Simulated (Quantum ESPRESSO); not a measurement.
## Strain and the band edges of NaBeBr3 (invented, perovskite type)

Aim: how do the band edges of NaBeBr3 (invented, perovskite type) move and split under small strains? The cell was relaxed beforehand at this level; its volume lies 8.7 % over that of the starting entry.

Main program and level: Quantum ESPRESSO 7.5; DFT PBE, scalar-relativistic, plane waves, GBRV ultrasoft pseudopotentials.

## (1) Starting point

It takes space group Pm-3m (No. 221, cubic). The conventional cell has a = 4.956 Å, b = 4.956 Å, c = 4.956 Å, α = 90.00°, β = 90.00°, γ = 90.00°. Nearest to Na lie 12 Br at 3.50 Å. Nearest to Be lie 6 Br at 2.48 Å. Nearest to Br lie 2 Be at 2.48 Å and 4 Na at 3.50 Å. Farther neighbours and most contacts between anions are not listed.

## (2) Ground state

The self-consistent density of the unstrained cell, on which its band runs build.

scf.in reads:

```
&control
   calculation = 'scf'
   prefix = 'x'
   outdir = './tmp'
   pseudo_dir = './pseudo'
   tprnfor = .true.
   tstress = .true.
/
&system
   ibrav = 0
   nat = 5
   ntyp = 3
   ecutwfc = 45.0
   ecutrho = 270.0
   occupations = 'fixed'
   nbnd = 19
/
&electrons
   conv_thr = 1.0d-12
   mixing_beta = 0.7
   electron_maxstep = 100
/
ATOMIC_SPECIES
 Na     22.9898  Na.upf
 Be      9.0122  Be.upf
 Br     79.9040  Br.upf
CELL_PARAMETERS angstrom
     4.955744342    0.000000000    0.000000000
     0.000000000    4.955744342    0.000000000
     0.000000000    0.000000000    4.955744342
ATOMIC_POSITIONS crystal
 Na     0.000000000   0.000000000   0.000000000
 Be     0.500000000   0.500000000   0.500000000
 Br     0.500000000   0.500000000   0.000000000
 Br     0.500000000   0.000000000   0.500000000
 Br     0.000000000   0.500000000   0.500000000
K_POINTS automatic
 6 6 6 0 0 0
```

Command:

```sh
OMP_NUM_THREADS=1 mpirun -n 4 pw.x -nk 4 -in scf.in > scf.out
```

Output:

```text
Program PWSCF v.7.5

     This program is part of the open-source Quantum ESPRESSO suite
     for quantum simulation of materials; please cite
         "P. Giannozzi et al., J. Phys.:Condens. Matter 21 395502 (2009);
         "P. Giannozzi et al., J. Phys.:Condens. Matter 29 465901 (2017);
         "P. Giannozzi et al., J. Chem. Phys. 152 154105 (2020);
     in publications or presentations arising from this work. More details at

     Message from routine setup:
[...]
Total force =     0.000000     Total SCF correction =     0.000000

     Computing stress (Cartesian axis) and pressure

          total   stress  (Ry/bohr**3)                   (kbar)     P=        0.10
   0.00000070   0.00000000   0.00000000            0.10        0.00        0.00
   0.00000000   0.00000070   0.00000000            0.00        0.10        0.00
   0.00000000   0.00000000   0.00000070            0.00        0.00        0.10

     Writing all to output data dir ./tmp/x.save/ :
     XML data file, charge density, pseudopotentials, collected wavefunctions

   JOB DONE.
[key lines of the parts left out:]
!    total energy              =    -264.45117870 Ry
convergence has been achieved in  12 iterations
```

The job ended after 9.2 s (4 MPI ranks of Intel Xeon 6975P-C (Granite Rapids), shared host; peak memory 0.16 GiB).

This step gave:

| Item | Value |
| --- | --- |
| free energy | -3598.0416 eV |
| energy per atom | -719.6083 eV |
| volume per atom | 24.34 Å³ |
| pressure | 0.01 GPa |
| gap on the ground-state mesh | 0.9775 eV |

At this level the gap is 0.98 eV on the k-mesh of the self-consistent run, which can miss the band edges.

## (3) Curvature at the band edges

The curvature is taken from levels at small steps around each extremum, in 13 directions and at two step lengths.

bands.in reads:

```
&control
  verbosity = 'high'
   calculation = 'bands'
   prefix = 'x'
   outdir = './tmp'
   pseudo_dir = './pseudo'
/
&system
  nbnd = 28
   ibrav = 0
   nat = 5
   ntyp = 3
   ecutwfc = 45.0
   ecutrho = 270.0
   occupations = 'fixed'
/
&electrons
  diago_full_acc = .true.
  diago_thr_init = 1.0d-9
   conv_thr = 1.0d-12
   mixing_beta = 0.7
   electron_maxstep = 100
/
ATOMIC_SPECIES
 Na     22.9898  Na.upf
 Be      9.0122  Be.upf
 Br     79.9040  Br.upf
CELL_PARAMETERS angstrom
     4.955744342    0.000000000    0.000000000
     0.000000000    4.955744342    0.000000000
     0.000000000    0.000000000    4.955744342
ATOMIC_POSITIONS crystal
 Na     0.000000000   0.000000000   0.000000000
 Be     0.500000000   0.500000000   0.500000000
 Br     0.500000000   0.500000000   0.000000000
 Br     0.500000000   0.000000000   0.500000000
 Br     0.000000000   0.500000000   0.500000000
K_POINTS crystal
 106
   0.000000000  0.000000000  0.000000000 1
   0.006309850  0.000000000  0.000000000 1
   0.000000000  0.006309850  0.000000000 1
   0.000000000  0.000000000  0.006309850 1
   0.004461737  0.004461737  0.000000000 1
   0.004461737 -0.004461737  0.000000000 1
   0.004461737  0.000000000  0.004461737 1
   0.004461737  0.000000000 -0.004461737 1
      [... 98 more points cut here ...]
```

Command:

```sh
OMP_NUM_THREADS=1 mpirun -n 4 pw.x -nk 4 -in bands.in > bands.out
```

Output:

```text
[banner, memory and clock lines left out]
Program PWSCF v.7.5

     Atomic positions and unit cell read from directory:
     ./tmp/x.save/

     Message from routine setup:
     using ibrav=0 with symmetry is DISCOURAGED, use correct ibrav instead

     G-vector sticks info

     bravais-lattice index     =            0
     lattice parameter (alat)  =       9.3650  a.u.
     unit-cell volume          =     821.3406 (a.u.)^3
     number of atoms/cell      =            5
     number of atomic types    =            3
     number of electrons       =        34.00
[...]
13.0262  13.0284  13.0284  13.8289

          k = 0.0000 0.0063 0.0000 (  4148 PWs)   bands (ev):

[...]
13.0262  13.0284  13.0284  13.8293

          k = 0.0000 0.0000 0.0063 (  4148 PWs)   bands (ev):

[...]
13.0262  13.0284  13.0284  13.8289

     [... levels at further points cut ...]
          k =-0.4636-0.5364-0.5364 (  4236 PWs)   bands (ev):

[...]
-3.0978   0.0003   0.0103   0.0103   2.2093   2.2093   3.2244   3.2244
     3.2415   6.9693   7.1355   7.2580   7.2580  11.6275  12.2457  12.4458
    12.4458  13.0765  13.0765  13.3187

     XML data file, pseudopotentials, collected wavefunctions
```

Run time: 25 s. Hardware: 4 MPI ranks; peak memory 0.11 GiB; 97 s of CPU time.

Numbers from this step:

| Property | Result |
| --- | --- |
| gap | 0.9775 eV |
| least direct gap at the extrema | 1.732 eV |

Principal masses from central differences at 0.008 and 0.03 1/Å; none where several bands meet, where no mass tensor could be fitted or where the gap at the point is too small for a parabola; 0.04 and 0.08 1/Å away from Γ, extrapolated to zero step, since the plane-wave count jumps with k. Band extrema:

```tsv
band	point	k1	k2	k3	valleys in the zone	degeneracy	E - E_VBM (eV)	direct gap there (eV)	m1 (m_e)	m2 (m_e)	m3 (m_e)	DOS mass of one valley (m_e)	conductivity mass (m_e)	non-parabolicity (1/eV)
conduction	Γ	0	0	0	1	1	0.9775	1.732	0.291	0.291	0.291	0.291	0.291	-
valence	R	0.5	0.5	0.5	1	3	0	3.666	-	-	-	-	-	-
```

The refined gap is 0.978 eV, within a few meV of the value on the ground-state mesh. The valence top is threefold here, which spin–orbit coupling would split.

## (4) Ground state of the strained cell: uniform, +1 %

Uniform scaling of the cell gives the volume potentials and the stiffness against it.

The cell differs from the one that the last finished run ended in (a 4.956 → 5.005 Å, b 4.956 → 5.005 Å, c 4.956 → 5.005 Å).

scf.in, as its differences from that of step 2:

```diff
@@ -18,3 +18,3 @@
 &electrons
-   conv_thr = 1.0d-12
+   conv_thr = 1.0d-10
    mixing_beta = 0.7
@@ -27,5 +27,5 @@
 CELL_PARAMETERS angstrom
-     4.955744342    0.000000000    0.000000000
-     0.000000000    4.955744342    0.000000000
-     0.000000000    0.000000000    4.955744342
+     5.005301785    0.000000000    0.000000000
+     0.000000000    5.005301785    0.000000000
+     0.000000000    0.000000000    5.005301785
 ATOMIC_POSITIONS crystal
@@ -37,2 +37,2 @@
 K_POINTS automatic
- 6 6 6 0 0 0
+ 4 4 4 0 0 0
```

Command:

```sh
OMP_NUM_THREADS=1 mpirun -n 4 pw.x -nk 4 -in scf.in > scf.out
```

Output:

```text
[banner, memory and clock lines left out]
Program PWSCF v.7.5

     Message from routine setup:
     using ibrav=0 with symmetry is DISCOURAGED, use correct ibrav instead

     G-vector sticks info

     bravais-lattice index     =            0
     lattice parameter (alat)  =       9.4586  a.u.
     unit-cell volume          =     846.2280 (a.u.)^3
     number of atoms/cell      =            5
     number of atomic types    =            3
     number of electrons       =        34.00
[...]
atom    5 type  3   force =     0.00000000    0.00000000    0.00000000

     Total force =     0.000000     Total SCF correction =     0.000000

     Computing stress (Cartesian axis) and pressure

          total   stress  (Ry/bohr**3)                   (kbar)     P=       -9.54
  -0.00006484   0.00000000   0.00000000           -9.54        0.00        0.00
   0.00000000  -0.00006484   0.00000000            0.00       -9.54        0.00
   0.00000000   0.00000000  -0.00006484            0.00        0.00       -9.54

     XML data file, charge density, pseudopotentials, collected wavefunctions
[key lines of the parts left out:]
!    total energy              =    -264.45028286 Ry
convergence has been achieved in  11 iterations
```

Wall time 7.5 s (4 MPI ranks); peak memory 0.16 GiB.

A gap read on the k-mesh alone can miss the band edges.

## (5) Strained cell: uniform, +1 %

The levels at the band extrema in this cell.

bands.in reads:

```
&control
  verbosity = 'high'
   calculation = 'bands'
   prefix = 'x'
   outdir = './tmp'
   pseudo_dir = './pseudo'
/
&system
  nbnd = 26
   ibrav = 0
   nat = 5
   ntyp = 3
   ecutwfc = 45.0
   ecutrho = 270.0
   occupations = 'fixed'
/
&electrons
  diago_full_acc = .true.
  diago_thr_init = 1.0d-9
   conv_thr = 1.0d-10
   mixing_beta = 0.7
   electron_maxstep = 100
/
ATOMIC_SPECIES
 Na     22.9898  Na.upf
 Be      9.0122  Be.upf
 Br     79.9040  Br.upf
CELL_PARAMETERS angstrom
     5.005301785    0.000000000    0.000000000
     0.000000000    5.005301785    0.000000000
     0.000000000    0.000000000    5.005301785
ATOMIC_POSITIONS crystal
 Na     0.000000000   0.000000000   0.000000000
 Be     0.500000000   0.500000000   0.500000000
 Br     0.500000000   0.500000000   0.000000000
 Br     0.500000000   0.000000000   0.500000000
 Br     0.000000000   0.500000000   0.500000000
K_POINTS crystal
 2
   0.000000000  0.000000000  0.000000000 1
   0.500000000  0.500000000  0.500000000 1
```

Command:

```sh
OMP_NUM_THREADS=1 mpirun -n 4 pw.x -nk 4 -in bands.in > bands.out
```

Output:

```text
[banner, memory and clock lines left out]
Program PWSCF v.7.5

     Atomic positions and unit cell read from directory:
     ./tmp/x.save/

     Message from routine setup:
     using ibrav=0 with symmetry is DISCOURAGED, use correct ibrav instead

     Message from routine divide_et_impera:
     suboptimal parallelization: some nodes have no k-points

     G-vector sticks info

     bravais-lattice index     =            0
     lattice parameter (alat)  =       9.4586  a.u.
     unit-cell volume          =     846.2280 (a.u.)^3
     number of atoms/cell      =            5
[...]
k = 0.0000 0.0000 0.0000 (  4337 PWs)   bands (ev):

   -98.9516 -48.5367 -20.4394 -20.4394 -20.4394 -11.6302 -10.4133 -10.4133
    -1.2475  -1.2475  -1.2475   1.8991   1.8991   1.8991   2.2331   2.2331
     2.2331   3.8964   6.2215   9.8624   9.8624  10.1576  10.1576  10.1576
    12.5344  12.5344

          k = 0.5000 0.5000 0.5000 (  4272 PWs)   bands (ev):

   -98.9516 -48.5367 -20.4398 -20.4398 -20.4398 -10.8254 -10.8254 -10.8254
    -3.2331  -0.1575  -0.1575  -0.1575   1.9851   1.9851   2.9549   2.9549
     2.9549   6.6798   6.8405   6.8405   6.8405  11.1095  12.2195  12.2195
    12.2195  12.5304

     XML data file, pseudopotentials, collected wavefunctions
```

Wall time 2.2 s (4 MPI ranks); peak memory 0.15 GiB.

From the highest filled level of the list; bands 1 to 17 are filled. Levels at the listed points:

```tsv
k1	k2	k3	band 15 (eV)	band 16 (eV)	band 17 (eV)	band 18 (eV)	band 19 (eV)	band 20 (eV)
0	0	0	-0.7218	-0.7218	-0.7218	0.9415	3.267	6.907
0.5	0.5	0.5	0	0	0	3.725	3.886	3.886
```

## (6) Ground state of the strained cell: uniform, -1 %

The opposite sign, so that central differences cancel the even orders.

The cell differs from the one that the last finished run ended in (a 5.005 → 4.906 Å, b 5.005 → 4.906 Å, c 5.005 → 4.906 Å).

scf.in, as its differences from that of step 4:

```diff
@@ -27,5 +27,5 @@
 CELL_PARAMETERS angstrom
-     5.005301785    0.000000000    0.000000000
-     0.000000000    5.005301785    0.000000000
-     0.000000000    0.000000000    5.005301785
+     4.906186899    0.000000000    0.000000000
+     0.000000000    4.906186899    0.000000000
+     0.000000000    0.000000000    4.906186899
 ATOMIC_POSITIONS crystal
```

Command:

```sh
OMP_NUM_THREADS=1 mpirun -n 4 pw.x -nk 4 -in scf.in > scf.out
```

Output:

```text
[banner, memory and clock lines left out]
Program PWSCF v.7.5

     Message from routine setup:
     using ibrav=0 with symmetry is DISCOURAGED, use correct ibrav instead

     G-vector sticks info

     bravais-lattice index     =            0
     lattice parameter (alat)  =       9.2713  a.u.
     unit-cell volume          =     796.9459 (a.u.)^3
     number of atoms/cell      =            5
     number of atomic types    =            3
     number of electrons       =        34.00
[...]
atom    5 type  3   force =     0.00000000    0.00000000    0.00000000

     Total force =     0.000000     Total SCF correction =     0.000000

     Computing stress (Cartesian axis) and pressure

          total   stress  (Ry/bohr**3)                   (kbar)     P=       11.31
   0.00007688   0.00000000   0.00000000           11.31        0.00        0.00
   0.00000000   0.00007688   0.00000000            0.00       11.31        0.00
   0.00000000   0.00000000   0.00007688            0.00        0.00       11.31

     XML data file, charge density, pseudopotentials, collected wavefunctions
[key lines of the parts left out:]
!    total energy              =    -264.45007362 Ry
convergence has been achieved in  10 iterations
```

Run time: 6.6 s. Hardware: 4 MPI ranks; peak memory 0.15 GiB.

The run ends at a pressure of 1.13 GPa.

## (7) Strained cell: uniform, -1 %

bands.in, as its differences from that of step 5:

```diff
@@ -28,5 +28,5 @@
 CELL_PARAMETERS angstrom
-     5.005301785    0.000000000    0.000000000
-     0.000000000    5.005301785    0.000000000
-     0.000000000    0.000000000    5.005301785
+     4.906186899    0.000000000    0.000000000
+     0.000000000    4.906186899    0.000000000
+     0.000000000    0.000000000    4.906186899
 ATOMIC_POSITIONS crystal
```

Command:

```sh
OMP_NUM_THREADS=1 mpirun -n 4 pw.x -nk 4 -in bands.in > bands.out
```

Output:

```text
[banner, memory and clock lines left out]
Program PWSCF v.7.5

     Atomic positions and unit cell read from directory:
     ./tmp/x.save/

     Message from routine setup:
     using ibrav=0 with symmetry is DISCOURAGED, use correct ibrav instead

     Message from routine divide_et_impera:
     suboptimal parallelization: some nodes have no k-points

     G-vector sticks info

     bravais-lattice index     =            0
     lattice parameter (alat)  =       9.2713  a.u.
     unit-cell volume          =     796.9459 (a.u.)^3
     number of atoms/cell      =            5
[...]
k = 0.0000 0.0000 0.0000 (  3959 PWs)   bands (ev):

   -98.1898 -47.9151 -19.8193 -19.8193 -19.8193 -11.3264  -9.9156  -9.9156
    -0.9756  -0.9756  -0.9756   2.4078   2.4078   2.4078   2.7896   2.7896
     2.7896   4.5807   6.8949  10.3815  10.3815  10.6399  10.6399  10.6399
    13.5296  13.5296

          k = 0.5000 0.5000 0.5000 (  4032 PWs)   bands (ev):

   -98.1899 -47.9151 -19.8200 -19.8200 -19.8200 -10.3982 -10.3982 -10.3982
    -3.0183   0.1474   0.1474   0.1474   2.5595   2.5595   3.5789   3.5789
     3.5789   7.1793   7.4846   7.4846   7.4846  12.3180  12.9101  12.9101
    12.9101  13.4128

     XML data file, pseudopotentials, collected wavefunctions
```

Wall time 2.4 s (4 MPI ranks); peak memory 0.15 GiB.

From the highest filled level of the list; bands 1 to 17 are filled. Levels at the listed points:

```tsv
k1	k2	k3	band 15 (eV)	band 16 (eV)	band 17 (eV)	band 18 (eV)	band 19 (eV)	band 20 (eV)
0	0	0	-0.7893	-0.7893	-0.7893	1.002	3.316	6.803
0.5	0.5	0.5	0	0	0	3.6	3.906	3.906
```

## (8) Ground state of the strained cell: along z, +1 %

A stretch along z lowers the symmetry: it can split degenerate edges and shift valleys on the z axis against those on x and y.

The cell differs from the one that the last finished run ended in (a 4.906 → 4.956 Å, b 4.906 → 4.956 Å, c 4.906 → 5.005 Å).

scf.in, as its differences from that of step 6:

```diff
@@ -27,5 +27,5 @@
 CELL_PARAMETERS angstrom
-     4.906186899    0.000000000    0.000000000
-     0.000000000    4.906186899    0.000000000
-     0.000000000    0.000000000    4.906186899
+     4.955744342    0.000000000    0.000000000
+     0.000000000    4.955744342    0.000000000
+     0.000000000    0.000000000    5.005301785
 ATOMIC_POSITIONS crystal
```

Command:

```sh
OMP_NUM_THREADS=1 mpirun -n 4 pw.x -nk 4 -in scf.in > scf.out
```

Output:

```text
[banner, memory and clock lines left out]
Program PWSCF v.7.5

     Message from routine setup:
     using ibrav=0 with symmetry is DISCOURAGED, use correct ibrav instead

     G-vector sticks info

     bravais-lattice index     =            0
     lattice parameter (alat)  =       9.3650  a.u.
     unit-cell volume          =     829.5540 (a.u.)^3
     number of atoms/cell      =            5
     number of atomic types    =            3
     number of electrons       =        34.00
[...]
atom    5 type  3   force =     0.00000000    0.00000000    0.00000000

     Total force =     0.000000     Total SCF correction =     0.000000

     Computing stress (Cartesian axis) and pressure

          total   stress  (Ry/bohr**3)                   (kbar)     P=       -3.20
  -0.00001922   0.00000000   0.00000000           -2.83        0.00        0.00
   0.00000000  -0.00001922   0.00000000            0.00       -2.83        0.00
   0.00000000   0.00000000  -0.00002676            0.00        0.00       -3.94

     XML data file, charge density, pseudopotentials, collected wavefunctions
[key lines of the parts left out:]
!    total energy              =    -264.45095977 Ry
convergence has been achieved in   9 iterations
```

It took 7.9 s on 4 MPI ranks; peak memory 0.16 GiB.

The run ends at a pressure of -0.32 GPa.

## (9) Strained cell: along z, +1 %

bands.in, as its differences from that of step 7:

```diff
@@ -28,5 +28,5 @@
 CELL_PARAMETERS angstrom
-     4.906186899    0.000000000    0.000000000
-     0.000000000    4.906186899    0.000000000
-     0.000000000    0.000000000    4.906186899
+     4.955744342    0.000000000    0.000000000
+     0.000000000    4.955744342    0.000000000
+     0.000000000    0.000000000    5.005301785
 ATOMIC_POSITIONS crystal
```

Command:

```sh
OMP_NUM_THREADS=1 mpirun -n 4 pw.x -nk 4 -in bands.in > bands.out
```

Output:

```text
[banner, memory and clock lines left out]
Program PWSCF v.7.5

     Atomic positions and unit cell read from directory:
     ./tmp/x.save/

     Message from routine setup:
     using ibrav=0 with symmetry is DISCOURAGED, use correct ibrav instead

     Message from routine divide_et_impera:
     suboptimal parallelization: some nodes have no k-points

     G-vector sticks info

     bravais-lattice index     =            0
     lattice parameter (alat)  =       9.3650  a.u.
     unit-cell volume          =     829.5540 (a.u.)^3
     number of atoms/cell      =            5
[...]
k = 0.0000 0.0000 0.0000 (  4197 PWs)   bands (ev):

   -98.7017 -48.3331 -20.2366 -20.2361 -20.2361 -11.5314 -10.2540 -10.2499
    -1.1699  -1.1699  -1.1398   2.0588   2.0663   2.0663   2.4062   2.4062
     2.4302   4.1229   6.4361  10.0219  10.0418  10.2997  10.2997  10.3463
    12.7086  12.9397

          k = 0.5000 0.5000 0.4950 (  4256 PWs)   bands (ev):

   -98.7018 -48.3331 -20.2371 -20.2366 -20.2366 -10.7008 -10.7008 -10.6583
    -3.1645  -0.0823  -0.0465  -0.0465   2.1636   2.1785   3.1444   3.1444
     3.1809   6.8434   6.9838   7.0837   7.0837  11.5057  12.4015  12.4015
    12.5250  12.8135

     XML data file, pseudopotentials, collected wavefunctions
```

The job ended after 2.6 s (4 MPI ranks; peak memory 0.15 GiB).

From the highest filled level of the list; bands 1 to 17 are filled. Levels at the listed points:

```tsv
k1	k2	k3	band 15 (eV)	band 16 (eV)	band 17 (eV)	band 18 (eV)	band 19 (eV)	band 20 (eV)
0	0	0	-0.7747	-0.7747	-0.7507	0.942	3.255	6.841
0.5	0.5	0.5	-0.0365	-0.0365	0	3.663	3.803	3.903
```

(Continued in part 2 of 2.)

[Launcher and loader lines and one remark on files are left out of these logs.]

[Logs are printed without paths, hosts, clocks, repeated set-up lines and the standing remarks that a program may print on its own settings, such as how far it seeks lower states.]

[Hosts, paths, dates, database ids (printed as entryN), source tags and the programs' standing remarks are cut or masked in the printed files.]
